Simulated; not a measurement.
# ZnIF (1T monolayer (Janus)): the gap up the ladder of methods, part 2 of 2

What gap does each level of theory give for ZnIF (1T monolayer (Janus)), and in what time?

Density functionals, hybrids and G0W0, plane waves, PAW. Known limits of the many-body steps: finite bands, screening cutoff and k mesh; no spin-orbit coupling in G0W0; d shells not analysed; screening cutoff under 40 eV in some runs; crude mesh.

So far. Step 6 (PBE0 on the 6×6×1 mesh): Over mesh and listed points the gap is 3.160 eV, direct, at k = Γ. PBE0 against HSE06: 3.160 − 2.458 = +0.702 eV, with the same mesh, files and cutoff, and both edges at the same k points. Step 7 (G0W0@PBE, 6×6×1 mesh, 457 empty bands, screening to 70 …): Over 6 of 7 irreducible mesh points the G0W0 gap is 3.324 eV, direct, at k = Γ. The PBE gap of this run on the mesh is 1.414 eV.

In doubt: masses and optical values from hybrid runs of this build are listed as unsure, which bears on the screening that GW takes from such a start.

## 8. G0W0@HSE06, 6×6×1 mesh, 212 empty bands, screening to 42 eV

This step: G0W0 on HSE06, plane waves, PAW.

File input.yaml:

```yaml
crystal:
  lattice:
    - [3.7535973276, 0.0, 0.0]
    - [-1.8767986638, 3.2507106413, 0.0]
    - [0.0, 0.0, 28.2]
  atoms:
    - { symbol: Zn, position: [0.0, 0.0, 0.5154609544] }
    - { symbol: F, position: [0.3333333333, 0.6666666667, 0.5444144043] }
    - { symbol: I, position: [0.6666666667, 0.3333333333, 0.4555855957] }
  periodic: [true, true, false]
kpoints:
  mp_grid: { grid: [6, 6, 1] }
hamiltonian:
  xc: hse06
scf:
  occupations: { method: fixed }
gw:
  n_empty_bands: 212
  ecut_chi: 42.0
  qp_bands: [v2, c2]
  qp_kpoints: band_edges
  screening: { model: contour_deformation }
```

On the command line:

```
$ dft run input.yaml --threads 4 --pin off --max-ram 13824MiB --backend cpu --events-out ev --progress --plain --runs-dir out
```

Numbers of over 12 decimals in the logs are rounded to 6 here.

Output:

```text
[...]
Crystal: 3 atoms, lattice volume = 344.092 Å³
Basis set: ecut = 420 eV, 6779 PW (Γ)
Bands: 22, of which v1, the nominal top of the filled ones, is band 18 counted from 1 (17 counted from 0)
Symmetry: 6 space group operations
[...]
k-points: 7 of 36 (time reversal used)
[...]
SCF iter   1: F=—  HF=-11640.797709 eV  |F-HF|=—  |Δ(HF+E_count)|=         —  Δρ=1.43e-3  dr2=1.90e-2  ethr=1.77e-3  ⟨swp⟩=15.4  Hψ=868  notcnv=1
[...]
1    19     -3.0218    -7.3770    -2.6443   -11.1721  0.8462    -1.8525    -1.8710  root
     1    20     -0.1899    -1.4424    -1.2605    -3.0532  0.9131     0.1616     0.1604  root
[...]
6    17     -8.9666   -20.9227     2.7422   -17.5108  0.7741    -9.6512    -9.6364  root
     6    18     -7.7038   -20.3041     2.0221   -17.6421  0.8097    -8.3503    -8.3438  root
     6    19     -2.2143    -9.9076    -2.8523   -14.1456  0.8243    -0.7962    -0.8286  root
     6    20      0.5948    -5.9695    -2.9254    -9.8704  0.8325     1.5787     1.5703  root
[key lines of the parts left out:]
Free energy (F): -11645.342191 eV
Fermi energy:    -6.012032 eV
```

Wall time 4.8 min (4 threads of Arm Neoverse V1, shared host); peak memory 4.9 GiB; 18 min of CPU time.

This step gave:

```
bands summed                                    : 230
plane waves in the screening matrix             : 179
G0W0 gap over the corrected points              : 3.956 eV
k of the valence top                            : 0, 0, 0
k of the conduction bottom                      : 0, 0, 0
starting gap on the mesh                        : 2.458 eV
Z at the valence top                            : 0.8231
Z at the conduction bottom                      : 0.8527
least direct G0W0 gap over the corrected points : 3.956 eV
```

Over 6 of 7 irreducible mesh points the G0W0 gap is 3.956 eV, direct, at k = Γ. The HSE06 gap of this run on the mesh is 2.458 eV. The two states that bound the G0W0 gap lie that far apart at the start, so the correction of the gap is 3.956 − 2.458 = +1.498 eV. G0W0@HSE06 against G0W0@PBE with 230 bands (a further run, in the table below): 3.956 − 3.228 = +0.728 eV, with the same mesh, files and cutoffs, and both edges at the same k points.

## 9. Gap and time by level

Each gap is the least one over the points named; times are wall times on shared hosts, not benchmarks. A G0W0 time includes the run's own self-consistent start. Runs with listed points see these and the mesh alone, so an edge that moves elsewhere is missed. Rows marked * are further runs, not shown as steps, whose inputs differ from the G0W0 step on the same start in the columns given; solver thresholds can differ too. Rows marked ? have an edge level that the program doubts.

```csv
level,mesh,"files, cutoff","bands summed, screening",points,gap (eV),valence top,conduction bottom,least direct gap (eV),time
PBE,6×6×1,"soft_2 PAW, 420 eV",-,mesh and path,1.413,Γ,Γ,1.413,5.9 s
PBE+SOC,9×9×1,"soft_2 PAW, 420 eV",-,mesh and path,1.074,Γ,Γ,1.074,43 s
r2SCAN,9×9×1,"soft_2 PAW, 500 eV",-,mesh and listed points,1.869,Γ,Γ,1.869,9.8 s
HSE06,6×6×1,"soft_2 PAW, 420 eV",-,mesh and listed points,2.458,Γ,Γ,2.458,97 s
PBE0,6×6×1,"soft_2 PAW, 420 eV",-,mesh and listed points,3.160,Γ,Γ,3.160,95 s
G0W0@PBE*?,6×6×1,"soft_2 PAW, 420 eV","93, 21 eV",6 of 7 irreducible mesh points,3.183,Γ,Γ,3.183,20 s
G0W0@PBE*,6×6×1,"soft_2 PAW, 420 eV","230, 42 eV",6 of 7 irreducible mesh points,3.228,Γ,Γ,3.228,63 s
G0W0@PBE,6×6×1,"soft_2 PAW, 420 eV","475, 70 eV",6 of 7 irreducible mesh points,3.324,Γ,Γ,3.324,5 min
G0W0@PBE*?,6×6×1,"soft_2 PAW, 420 eV","858, 105 eV",6 of 7 irreducible mesh points,3.383,Γ,Γ,3.383,20 min
G0W0@PBE*,9×9×1,"soft_2 PAW, 420 eV","230, 42 eV",9 of 12 irreducible mesh points,3.306,Γ,Γ,3.306,3.6 min
G0W0@PBE*,3×3×1,"soft_2 PAW, 420 eV","230, 42 eV",2 of 3 irreducible mesh points,2.695,Γ,Γ,2.695,17 s
G0W0@HSE06,6×6×1,"soft_2 PAW, 420 eV","230, 42 eV",6 of 7 irreducible mesh points,3.956,Γ,Γ,3.956,4.8 min
```

## 10. Outcome

| Property | Result |
| --- | --- |
| PBE, over mesh and path | 1.413 eV |
| PBE+SOC, over mesh and path | 1.074 eV |
| r2SCAN, over mesh and listed points | 1.869 eV |
| HSE06, over mesh and listed points | 2.458 eV |
| PBE0, over mesh and listed points | 3.160 eV |
| G0W0@PBE (475 bands, 6×6×1), over 6 of 7 irreducible mesh points | 3.324 eV |
| G0W0@HSE06, over 6 of 7 irreducible mesh points | 3.956 eV |
| known limits | finite bands, screening cutoff and k mesh; no spin-orbit coupling in G0W0; d shells not analysed; screening cutoff under 40 eV in some runs; crude mesh |

In words: The rows run from 1.074 eV (PBE+SOC) to 3.956 eV (G0W0@HSE06). They differ in mesh, plane-wave cutoff, bands and screening cutoff of G0W0 and the points over which the gap was sought as well as in level, so only pairs that share these are like for like. HSE06 against PBE: 2.458 − 1.413 = +1.045 eV, with the same mesh, files and cutoff, and both edges at the same k points. PBE0 against HSE06: 3.160 − 2.458 = +0.702 eV, with the same mesh, files and cutoff, and both edges at the same k points. G0W0@HSE06 against G0W0@PBE with 230 bands: 3.956 − 3.228 = +0.728 eV, with the same mesh, files and cutoffs, and both edges at the same k points. G0W0@PBE (475 bands, 6×6×1) moves the gap of its own start on the mesh by 3.324 − 1.414 = +1.910 eV, between the same two levels. Both edges that PBE shows over mesh and path lie at k points where levels were corrected. Levels at other points were not corrected, so a lower G0W0 gap elsewhere in the zone is not ruled out. G0W0@HSE06 moves the gap of its own start on the mesh by 3.956 − 2.458 = +1.498 eV, between the same two levels. Both edges that HSE06 shows over mesh and listed points lie at k points where levels were corrected. Levels at other points were not corrected, so a lower G0W0 gap elsewhere in the zone is not ruled out. What spin-orbit coupling does to the G0W0 levels was not computed, so no sum with the G0W0 gap is formed. For G0W0@PBE: from 93 bands and 21 eV to 858 bands and 105 eV the gap moves by 3.383 − 3.183 = +0.200 eV (rung by rung 3.183, 3.228, 3.324, 3.383 eV); bands and screening cutoff rise together, so their parts are not told apart. An edge row is in doubt in the run with 858 bands, so no limit is drawn and it is not known. The other G0W0 rows are shown at one basis each (230 bands), so their distance from the limit is not known here. With the 9×9×1 mesh in place of the 6×6×1 mesh and all else as in the G0W0@PBE row with 230 bands, the gap differs by 3.306 − 3.228 = +0.078 eV, and that of the start by 1.417 − 1.414 = +0.003 eV. With the 3×3×1 mesh in place of the 6×6×1 mesh and all else as in the G0W0@PBE row with 230 bands, the gap differs by 2.695 − 3.228 = −0.533 eV, and that of the start by 1.370 − 1.414 = −0.044 eV. For G0W0@PBE (475 bands, 6×6×1): the program marks 13 of the 24 corrected levels as in doubt (Σc rises, energies apart), neither edge state among them. The G0W0 runs are scalar-relativistic. One-shot GW is known to converge slowly in bands for compounds with shallow d shells. The cell holds Zn; the filling of the d shell and its place against the gap were not analysed here. G0W0 is shown with one set of atomic data (soft_2 PAW), so the error from the files is not known here. A screening cutoff under 40 eV is crude: G0W0@PBE with 93 bands at 21 eV. The 3×3×1 mesh is crude for this cell: the images of its supercell lie only 11 Å apart.

[Paths, hosts, dates, memory and timing lines, banners, echoed tables and standing remarks are left out of the program output.]

[Logs are printed without paths, hosts, clocks, repeated set-up lines and the standing remarks that a program may print on its own settings, such as how far it seeks lower states.]

[Runs of the session that timed out or met a known fault of the program may be left out.]

[Cells called generated may have been cut or substituted from an entry of the Crystallography Open Database or the Materials Project.]

[Hosts, paths, dates, database ids (printed as entryN), source tags and the programs' standing remarks are cut or masked in the printed files.]
